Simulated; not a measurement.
## Magnetic state of 1 ML Cr on Pd(001), 2 substrate layers from several starts

Aim: find out whether 1 ML Cr on Pd(001), 2 substrate layers carries moments, and which collinear order costs least.

Main program and level: unnamed code; PBEsol; plane-wave spin-polarised DFT, collinear, PAW, relaxation of atoms; PAW set soft_1.

### 1. Starting point

The cell holds 3 atoms: 2 Pd and 1 Cr. Its edges and angles: a = 2.753 Å, b = 2.753 Å, c = 17.754 Å, α = 90.0°, β = 90.0°, γ = 90.0°. pseudomorphic film on the measured substrate lattice, hard-sphere layer spacings, unrelaxed, 14 A of vacuum. Vacuum lies along c.

### 2. A first, coarse relaxation

The atoms that the input leaves free are moved downhill until their forces fall under the threshold; the cell stays fixed.

input.yaml reads:

```yaml
crystal:
  lattice:
    - [2.752767, 0.0, 0.0]
    - [0.0, 2.752767, 0.0]
    - [0.0, 0.0, 17.754126]
  atoms:
    - { symbol: Pd, position: [0.0, 0.0, 0.394275] }
    - { symbol: Pd, position: [0.5, 0.5, 0.503911] }
    - { symbol: Cr, position: [0.0, 0.0, 0.605725], spin: 2.5 }
magnetization:
  spin_polarized: true
kpoints:
  mp_grid: { grid: [12, 12, 1] }
hamiltonian:
  xc: pbesol
  pseudopotentials: { kind: paw, paw: { folder: soft_1 }, xc_functional: pbe }
scf:
  occupations: { method: fermi_dirac, width: 0.05 }
  lower_state_search: "off"
relax:
  adjacent_minimum: "off"
  f_tol: 0.05
  max_steps: 40
```

Command:

```console
$ dft run input.yaml --threads 4 --pin off --max-ram 8192MiB --backend cpu --events-out ev --progress --plain --runs-dir out
```

Numbers of over 12 decimals in the logs are rounded to 6 here.

The program printed:

```text
Engine: dft, aarch64-unknown-linux-gnu
Pseudopotentials: kind: paw
Pseudopotential: Pd, paw, valence charge 18, recommended cutoff 420 eV (normal), soft_1/Pd.paw
Pseudopotential: Cr, paw, valence charge 14, recommended cutoff 420 eV (normal), soft_1/Cr.paw
Functional definition: PBEsol
  exchange = pbesol_x
  correlation = pbesol_c
Crystal: 3 atoms, lattice volume = 134.536 Å³
Basis set: ecut = 420 eV, 2671 PW (Γ), exchange–correlation on 40×40×240 points (8 copies of the dense FFT grid, shifted against one another)
Bands: 32, of which v1, the nominal top of the filled ones, is band 25 counted from 1 (24 counted from 0)
Symmetry: 8 space group operations
Space group: P4mm (ITA 99), of the structure as read, at distance tolerance 5.1e-5 Å
Magnetic group: BNS 99.163 (UNI 823), of the structure as read, at distance tolerance 5.1e-5 Å
k-points: 28 of 144
Non-local potential: Pd, projectors of the file, l = 0: 2, l = 1: 2, l = 2: 2, l = 3: 1
Non-local potential: Cr, projectors of the file, l = 0: 3, l = 1: 2, l = 2: 3, l = 3: 1
PAW form: soft (Blöchl's): semilocal exchange-correlation on the pseudo side does not see the compensation charge
PAW frozen core: Pd, regenerated for the run's functional, and the local potential with it (the file was generated under x = pbe(κ = 0.804, μ = 0.219515), c = pbe(β = 0.066725))
PAW frozen core: Cr, regenerated for the run's functional, and the local potential with it (the file was generated under x = pbe(κ = 0.804, μ = 0.219515), c = pbe(β = 0.066725))
PAW one-centre angular grid: Pd, 590 points (default); XC on 64 Gauss nodes
PAW one-centre angular grid: Cr, 590 points (default); XC on 64 Gauss nodes
Initial density: superposition of atomic densities (neutral atoms: chi_scale 0, normalization atom)
Starting moments: Σ|m| = 2.5 μB on 1 of 3 sites
Initial wavefunctions: pseudopotential atomic-orbital guess
Functional: x = pbesol(κ = 0.804, μ = 0.123457), c = pbesol(β = 0.046)
SCF iter   1: F=—  HF=-17164.356992 eV  |F-HF|=—  |Δ(HF+E_count)|=         —  Δρ=7.39e-2 (↑6.86e-2 ↓7.39e-2)  dr2=9.75e1  dr2_m=2.84e-1  M=2.319 μB ∫|m|=2.494 μB  β_m=0.30  ethr=3.10e-3  ⟨swp⟩=8.1  Hψ=8053  notcnv=0
preconditioner: auto → LDOS  [metal: Δε(μ)=0.019 eV  Ē_g=5.013 eV  σ=0.050 eV  W_gap=0.10  n_scr=24 (ndim 8)  ℏωp=16.3 eV  f_vac=0.595  D(μ)=6.83/eV (n_scr^D=60)]
spin=Collinear: LDOS preconditioning applied to the charge; magnetization (m = ρ↑ − ρ↓) channel mixes plain (no charge-response kernel on spin).
SCF iter   2: F=—  HF=-17160.728266 eV  |F-HF|=—  |Δ(HF+E_count)|=    3.63e0  Δρ=4.25e-2 (↑4.25e-2 ↓4.23e-2)  dr2=4.35e1  dr2_m=6.04e-2  M=2.366 μB ∫|m|=2.695 μB  β_m=1.00  ethr=3.10e-3  ⟨swp⟩=2.3  Hψ=3887  notcnv=0  defer=36
SCF iter   3: F=—  HF=-17159.733817 eV  |F-HF|=—  |Δ(HF+E_count)|=   9.94e-1  Δρ=2.49e-2 (↑2.49e-2 ↓9.59e-3)  dr2=1.54e0  dr2_m=2.23e-1  M=2.955 μB ∫|m|=3.163 μB  β_m=1.00  ethr=3.10e-3  ⟨swp⟩=2.5  Hψ=3389  notcnv=0  defer=41
SCF iter   4: F=—  HF=-17159.741714 eV  |F-HF|=—  |Δ(HF+E_count)|=   7.90e-3  Δρ=9.83e-3 (↑9.83e-3 ↓6.35e-3)  dr2=2.89e-1  dr2_m=4.88e-2  M=3.331 μB ∫|m|=3.481 μB  β_m=1.00  ethr=3.07e-3  ⟨swp⟩=2.3  Hψ=2950  notcnv=0  defer=55
SCF iter   5: F=—  HF=-17159.797257 eV  |F-HF|=—  |Δ(HF+E_count)|=   5.55e-2  Δρ=7.26e-3 (↑7.26e-3 ↓6.29e-3)  dr2=6.72e-2  dr2_m=5.12e-2  M=3.676 μB ∫|m|=3.772 μB  β_m=1.00  ethr=5.78e-4  ⟨swp⟩=2.4  Hψ=2204  notcnv=0  defer=59
SCF iter   6: F=—  HF=-17159.827277 eV  |F-HF|=—  |Δ(HF+E_count)|=   3.00e-2  Δρ=6.11e-3 (↑6.11e-3 ↓4.52e-3)  dr2=2.11e-2  dr2_m=3.15e-2  M=3.923 μB ∫|m|=4.014 μB  β_m=0.30  ethr=1.34e-4  ⟨swp⟩=2.4  Hψ=2822  notcnv=0  defer=60
Mixer restart at iter 6: flushing history
spin-set hold released at iteration 6 (site moments contracting): the magnetisation degrees of freedom join the quasi-Newton model from the next iteration; the mixer history was flushed
SCF iter   7: F=—  HF=-17159.868329 eV  |F-HF|=—  |Δ(HF+E_count)|=   4.11e-2  Δρ=7.04e-3 (↑7.04e-3 ↓4.66e-3)  dr2=1.91e-2  dr2_m=3.91e-2  M=4.009 μB ∫|m|=4.104 μB  β_m=0.64  ethr=4.22e-5  ⟨swp⟩=1.8  Hψ=2109  notcnv=0  defer=60
SCF iter   8: F=—  HF=-17159.931689 eV  |F-HF|=—  |Δ(HF+E_count)|=   6.34e-2  Δρ=5.77e-3 (↑5.77e-3 ↓2.73e-3)  dr2=5.98e-2  dr2_m=1.99e-2  M=4.225 μB ∫|m|=4.345 μB  β_m=0.82  ethr=3.82e-5  ⟨swp⟩=2.1  Hψ=3382  notcnv=0  defer=60
SCF iter   9: F=—  HF=-17159.940766 eV  |F-HF|=—  |Δ(HF+E_count)|=   9.08e-3  Δρ=5.62e-3 (↑5.62e-3 ↓1.89e-3)  dr2=3.64e-2  dr2_m=1.54e-2  M=4.268 μB ∫|m|=4.388 μB  β_m=0.68  ethr=3.82e-5  ⟨swp⟩=2.0  Hψ=2920  notcnv=0  defer=61
SCF iter  10: F=—  HF=-17159.939597 eV  |F-HF|=—  |Δ(HF+E_count)|=   1.17e-3  Δρ=1.14e-3 (↑1.14e-3 ↓9.12e-4)  dr2=6.22e-3  dr2_m=6.48e-4  M=4.261 μB ∫|m|=4.378 μB  β_m=0.61  ethr=3.82e-5  ⟨swp⟩=2.1  Hψ=2939  notcnv=0  defer=61
SCF iter  11: F=—  HF=-17159.939560 eV  |F-HF|=—  |Δ(HF+E_count)|=   3.74e-5  Δρ=2.34e-4 (↑2.34e-4 ↓2.25e-4)  dr2=4.70e-4  dr2_m=3.30e-5  M=4.270 μB ∫|m|=4.384 μB  β_m=0.64  ethr=1.24e-5  ⟨swp⟩=2.3  Hψ=2475  notcnv=0  defer=62
SCF iter  12: F=—  HF=-17159.939584 eV  |F-HF|=—  |Δ(HF+E_count)|=   2.37e-5  Δρ=2.40e-4 (↑2.40e-4 ↓1.52e-4)  dr2=1.58e-4  dr2_m=2.01e-5  M=4.272 μB ∫|m|=4.383 μB  β_m=0.63  ethr=9.40e-7  ⟨swp⟩=2.1  Hψ=2488  notcnv=0  defer=62
SCF iter  13: F=-17159.939553 eV  HF=-17159.939585 eV  |F-HF|=3.21e-5  |Δ(HF+E_count)|=   1.07e-6  Δρ=7.49e-5 (↑6.05e-5 ↓7.49e-5)  dr2=4.35e-5  dr2_m=1.95e-6  M=4.273 μB ∫|m|=4.383 μB  ethr=1.25e-7  ⟨swp⟩=3.1  Hψ=6634  notcnv=0
SCF 1 converged in 13 iterations: F = -17159.939553 eV  dr2 = 4.35e-5
[...]
relax step   1: F+E_penalty+E_count = -17159.93955253 eV  Δ(F+E_penalty+E_count) = +0.000e0 eV  max|allowed force component| = 5.806e-1 eV/Å  Δτ_max = 0.0000 Å  (13 SCF iters, dr2 threshold 6.25e-5 eV, accepted)
[...]
relax step   2: F+E_penalty+E_count = -17159.96804319 eV  Δ(F+E_penalty+E_count) = -2.849e-2 eV  max|allowed force component| = 6.170e-2 eV/Å  Δτ_max = 0.0598 Å  (7 SCF iters, dr2 threshold 2.11e-5 eV, accepted)
[...]
relax step   3: F+E_penalty+E_count = -17159.96818537 eV  Δ(F+E_penalty+E_count) = -1.422e-4 eV  max|allowed force component| = 2.320e-2 eV/Å  Δτ_max = 0.0055 Å  (8 SCF iters, accepted)
SCF converged after 8 iterations
Magnetization: 4.2040 μB (27.1020 up, 22.8980 down)
Absolute magnetization: 4.2897 μB (∫|ρ↑−ρ↓|, with the PAW one-centre terms)
Spin contamination: 0.1807 ħ² per cell (⟨S²⟩ above its minimum at these occupations)
Per-site moments (μB) at R_I (Å): [(-0.016096, 1.1355163875), (0.179247, 1.068071), (3.366486, 1.068071)]
Free energy (F): -17159.968185 eV
Harris-Foulkes:  -17159.968185 eV  (|F-HF|=4.40e-8)
Internal energy: -17159.930360 eV  (E = F + TS)
E sigma→0 (E₀):  -17159.949273 eV
Entropy (-TS):   -0.037825 eV (-12.608 meV/atom)
Fermi energy:    3.020413 eV
--- Per-component energies (eV) ---
  E_band       = -1246.680196
  E_kinetic    = 1197.982298
  E_local      = -48970.665748  (includes V_loc(G=0)·N_el)
  E_nonlocal   = 796.930176
  E_hartree    = 23676.636328
  E_xc         = -387.042070
  E_vxc        = -491.980455  (∫ρ·V_xc dr)
  E_paw        = -8687.399373  (= ΣΔE_a)
  E_vpaw       = -1132.226010  (= ΣTr[D̂ρ^β])
  E_aug_tail   = 0.001309  (compensation charges beyond the density's cutoff)
  E_ewald      = 15212.861670
  E_core_change = 0.765050  (= ΣΔE_core)
  E_smearing   = -0.037825  (= −TS)
  E_closure    = 0.000000  (closes the sum)
  Σ components = -17159.968185   (vs F -17159.968185, Δ=0.00e0)
--- Forces (eV/Å), atoms counted from 1 ---
  atom   1  Pd     0.00000000     0.00000000     0.02322262
  atom   2  Pd    -0.00000000     0.00000000    -0.02117311
  atom   3  Cr    -0.00000000     0.00000000    -0.00199516
  max |Σ_I F_I| component: 5.44e-5 eV/Å
--- Relaxed structure (3 steps of the walk, 3 accepted, 0 SCFs on fresh bases) ---
  F+E_penalty+E_count = -17159.96818537 eV   max|allowed force component| = 2.320e-2 eV/Å
  atoms:
    - { symbol: Pd, position: [0, 0.0, 0.395348] }
    - { symbol: Pd, position: [0.5, 0.5, 0.506195] }
    - { symbol: Cr, position: [0, 0.0, 0.602368] }
```

It took 12 s on 4 threads of Arm Neoverse V2, shared host; peak memory 0.5 GiB; 47 s of CPU time.

Relaxation path:

```
step  energy less that of the first step (eV)  largest force component (eV/Å)
   1                                   0.0000                          0.5806
   2                                  -0.0285                          0.0617
   3                                  -0.0286                          0.0232
```

Forces are held to the 8 operations that the run works with; a distortion that breaks them can't arise in this run.

The atoms that moved most (Å):

```
atom     dx     dy      dz  length
 Cr3  0.000  0.000  -0.060   0.060
 Pd2  0.000  0.000   0.041   0.041
 Pd1  0.000  0.000   0.019   0.019
```

Final coordinates:

```cif
data_structure
_symmetry_space_group_name_H-M 'P 1'
_symmetry_Int_Tables_number 1
_cell_length_a 2.7528
_cell_length_b 2.7528
_cell_length_c 17.7541
_cell_angle_alpha 90.000
_cell_angle_beta 90.000
_cell_angle_gamma 90.000
_cell_volume 134.54
loop_
_atom_site_label
_atom_site_type_symbol
_atom_site_fract_x
_atom_site_fract_y
_atom_site_fract_z
_atom_site_occupancy
Pd1 Pd 0.00000 0.00000 0.39535 1
Pd2 Pd 0.50000 0.50000 0.50619 1
Cr3 Cr 0.00000 0.00000 0.60237 1
```

The relaxation ends 9.5 meV an atom lower, with a largest force component of 0.023 eV/Å.

### 3. Relaxing the structure

Starting from the last geometry, the atoms are relaxed further.

input.yaml, the sections that differ from step 2:

```yaml
crystal:
  lattice:
    - [2.752767, 0.0, 0.0]
    - [0.0, 2.752767, 0.0]
    - [0.0, 0.0, 17.754126]
  atoms:
    - { symbol: Pd, position: [0.0, 0.0, 0.39534837] }
    - { symbol: Pd, position: [0.5, 0.5, 0.50619498] }
    - { symbol: Cr, position: [0.0, 0.0, 0.60236765], spin: 2.5 }
kpoints:
  mp_grid: { grid: [16, 16, 1] }
relax:
  adjacent_minimum: "off"
  f_tol: 0.01
  max_steps: 60
# magnetization, hamiltonian, scf: as in step 2
```

The program printed:

```text
[...]
Crystal: 3 atoms, lattice volume = 134.536 Å³
Basis set: ecut = 420 eV, 2671 PW (Γ), exchange–correlation on 40×40×240 points (8 copies of the dense FFT grid, shifted against one another)
Bands: 32, of which v1, the nominal top of the filled ones, is band 25 counted from 1 (24 counted from 0)
Symmetry: 8 space group operations
[...]
k-points: 45 of 256
[...]
Starting moments: Σ|m| = 2.5 μB on 1 of 3 sites
[...]
SCF iter   1: F=—  HF=-17164.332067 eV  |F-HF|=—  |Δ(HF+E_count)|=         —  Δρ=7.40e-2 (↑6.86e-2 ↓7.40e-2)  dr2=9.38e1  dr2_m=3.99e-1  M=2.140 μB ∫|m|=2.357 μB  β_m=0.30  ethr=3.10e-3  ⟨swp⟩=8.5  Hψ=13209  notcnv=0
[...]
SCF iter  14: F=-17159.961537 eV  HF=-17159.961538 eV  |F-HF|=1.21e-6  |Δ(HF+E_count)|=   3.54e-7  Δρ=1.91e-5 (↑1.91e-5 ↓1.26e-5)  dr2=1.61e-6  dr2_m=2.02e-7  M=4.092 μB ∫|m|=4.274 μB  ethr=5.00e-9  ⟨swp⟩=5.0  Hψ=9741  notcnv=0
SCF 1 converged in 14 iterations: F = -17159.961537 eV  dr2 = 1.61e-6
[...]
relax step   1: F+E_penalty+E_count = -17159.96153687 eV  Δ(F+E_penalty+E_count) = +0.000e0 eV  max|allowed force component| = 1.003e-1 eV/Å  Δτ_max = 0.0000 Å  (14 SCF iters, dr2 threshold 2.50e-6 eV, accepted)
[...]
relax step   2: F+E_penalty+E_count = -17159.96234862 eV  Δ(F+E_penalty+E_count) = -8.117e-4 eV  max|allowed force component| = 4.407e-2 eV/Å  Δτ_max = 0.0121 Å  (7 SCF iters, dr2 threshold 6.29e-7 eV, accepted)
[...]
relax step   4: F+E_penalty+E_count = -17159.96244604 eV  Δ(F+E_penalty+E_count) = +1.699e-9 eV  max|allowed force component| = 6.602e-3 eV/Å  Δτ_max = 0.0000 Å  (2 SCF iters, accepted)
SCF converged after 2 iterations
Magnetization: 4.0738 μB (27.0369 up, 22.9631 down)
Absolute magnetization: 4.2620 μB (∫|ρ↑−ρ↓|, with the PAW one-centre terms)
[...]
Per-site moments (μB) at R_I (Å): [(-0.069013, 1.1355163875), (0.148822, 1.063771), (3.321493, 1.063771)]
Free energy (F): -17159.962446 eV
[...]
Internal energy: -17159.924201 eV  (E = F + TS)
E sigma→0 (E₀):  -17159.943323 eV
Entropy (-TS):   -0.038245 eV (-12.748 meV/atom)
Fermi energy:    3.022751 eV
[...]
--- Forces (eV/Å), atoms counted from 1 ---
  atom   1  Pd     0.00000000     0.00000000    -0.00394885
  atom   2  Pd    -0.00000000     0.00000000     0.00662689
  atom   3  Cr    -0.00000000     0.00000000    -0.00260416
  max |Σ_I F_I| component: 7.39e-5 eV/Å
--- Relaxed structure (4 steps of the walk, 4 accepted, 0 SCFs on fresh bases) ---
  F+E_penalty+E_count = -17159.96244604 eV   max|allowed force component| = 6.602e-3 eV/Å
  atoms:
    - { symbol: Pd, position: [0, 0.0, 0.395855] }
    - { symbol: Pd, position: [0.5, 0.5, 0.506388] }
    - { symbol: Cr, position: [0, 0.0, 0.601668] }
```

Elapsed: 21 s, on 4 threads; peak memory 0.58 GiB.

Step by step:

```
step  energy less that of the first step (eV)  largest force component (eV/Å)
   1                                   0.0000                          0.1003
   2                                  -0.0008                          0.0441
   3                                  -0.0009                          0.0066
   4                                  -0.0009                          0.0066
```

Forces are held to the 8 operations that the run works with; a distortion that breaks them can't arise in this run.

The atoms that moved most (Å):

```
atom     dx     dy      dz  length
 Cr3  0.000  0.000  -0.012   0.012
 Pd1  0.000  0.000   0.009   0.009
```

Final coordinates:

```cif
data_structure
_symmetry_space_group_name_H-M 'P 1'
_symmetry_Int_Tables_number 1
_cell_length_a 2.7528
_cell_length_b 2.7528
_cell_length_c 17.7541
_cell_angle_alpha 90.000
_cell_angle_beta 90.000
_cell_angle_gamma 90.000
_cell_volume 134.54
loop_
_atom_site_label
_atom_site_type_symbol
_atom_site_fract_x
_atom_site_fract_y
_atom_site_fract_z
_atom_site_occupancy
Pd1 Pd 0.00000 0.00000 0.39586 1
Pd2 Pd 0.50000 0.50000 0.50639 1
Cr3 Cr 0.00000 0.00000 0.60167 1
```

The relaxation ends 0.3 meV an atom lower, with a largest force component of 0.0066 eV/Å.

### 4. Order 1, typed as ferro +

The first start has every moment pointing the same way.

input.yaml, the sections that differ from step 3:

```yaml
crystal:
  lattice:
    - [2.752767, 0.0, 0.0]
    - [0.0, 2.752767, 0.0]
    - [0.0, 0.0, 17.754126]
  atoms:
    - { symbol: Pd, position: [0.0, 0.0, 0.39585517] }
    - { symbol: Pd, position: [0.5, 0.5, 0.50638795] }
    - { symbol: Cr, position: [0.0, 0.0, 0.60166788], spin: 2.5 }
checkpoint:
  write: ground.run
  compress: false
  write_wavefunctions: false
  write_every: 100000
# magnetization, kpoints, hamiltonian, scf: as in step 3
# relax: removed
```

The program printed:

```text
[...]
Crystal: 3 atoms, lattice volume = 134.536 Å³
Basis set: ecut = 420 eV, 2671 PW (Γ)
Bands: 32, of which v1, the nominal top of the filled ones, is band 25 counted from 1 (24 counted from 0)
Symmetry: 8 space group operations
[...]
k-points: 45 of 256
[...]
Starting moments: Σ|m| = 2.5 μB on 1 of 3 sites
[...]
SCF iter   1: F=—  HF=-17164.322521 eV  |F-HF|=—  |Δ(HF+E_count)|=         —  Δρ=7.42e-2 (↑6.85e-2 ↓7.42e-2)  dr2=9.33e1  dr2_m=4.15e-1  M=2.125 μB ∫|m|=2.341 μB  β_m=0.30  ethr=3.10e-3  ⟨swp⟩=8.6  Hψ=13219  notcnv=0
[...]
SCF iter  16: F=-17159.962451 eV  HF=-17159.962451 eV  |F-HF|=6.89e-8  |Δ(HF+E_count)|=   3.07e-8  Δρ=3.45e-6 (↑2.57e-6 ↓3.45e-6)  dr2=9.15e-8  dr2_m=4.32e-9  M=4.074 μB ∫|m|=4.258 μB  ethr=2.00e-10  ⟨swp⟩=1.8  Hψ=6641  notcnv=0
SCF 1 converged in 16 iterations: F = -17159.962451 eV  dr2 = 9.15e-8
[...]
SCF converged after 16 iterations
Magnetization: 4.0738 μB (27.0369 up, 22.9631 down)
Absolute magnetization: 4.2620 μB (∫|ρ↑−ρ↓|, with the PAW one-centre terms)
[...]
Per-site moments (μB) at R_I (Å): [(-0.069014, 1.1355163875), (0.148821, 1.063771), (3.321534, 1.063771)]
Free energy (F): -17159.962451 eV
[...]
Internal energy: -17159.924206 eV  (E = F + TS)
E sigma→0 (E₀):  -17159.943328 eV
Entropy (-TS):   -0.038245 eV (-12.748 meV/atom)
Fermi energy:    3.022754 eV
[...]
```

The job ended after 9.8 s (4 threads; peak memory 0.54 GiB; 38 s of CPU time).

Reading the cycles: dr2 is the Hartree energy of the density residual (eV), the measure of convergence; HF is the Harris–Foulkes estimate of the energy, which meets the free energy F at convergence.

Site moment by atom:

```
atom  site moment (μB)
 Pd1             -0.07
 Pd2              0.15
 Cr3              3.32
```

The run ends ferromagnetic, with moments up to 3.32 μB.

(Continued in part 2 of 2.)

[Logs and program files are shortened in this print: banners, set-up blocks, solver, clock and traceback lines can be left out without a mark of their own.]

[Logs are printed without paths, hosts, clocks, repeated set-up lines and the standing remarks that a program may print on its own settings, such as how far it seeks lower states.]

[Hosts, paths, dates, database ids (printed as entryN), source tags and the programs' standing remarks are cut or masked in the printed files.]

[Where a cell is said to come from a database of computed structures, the database is the Materials Project.]
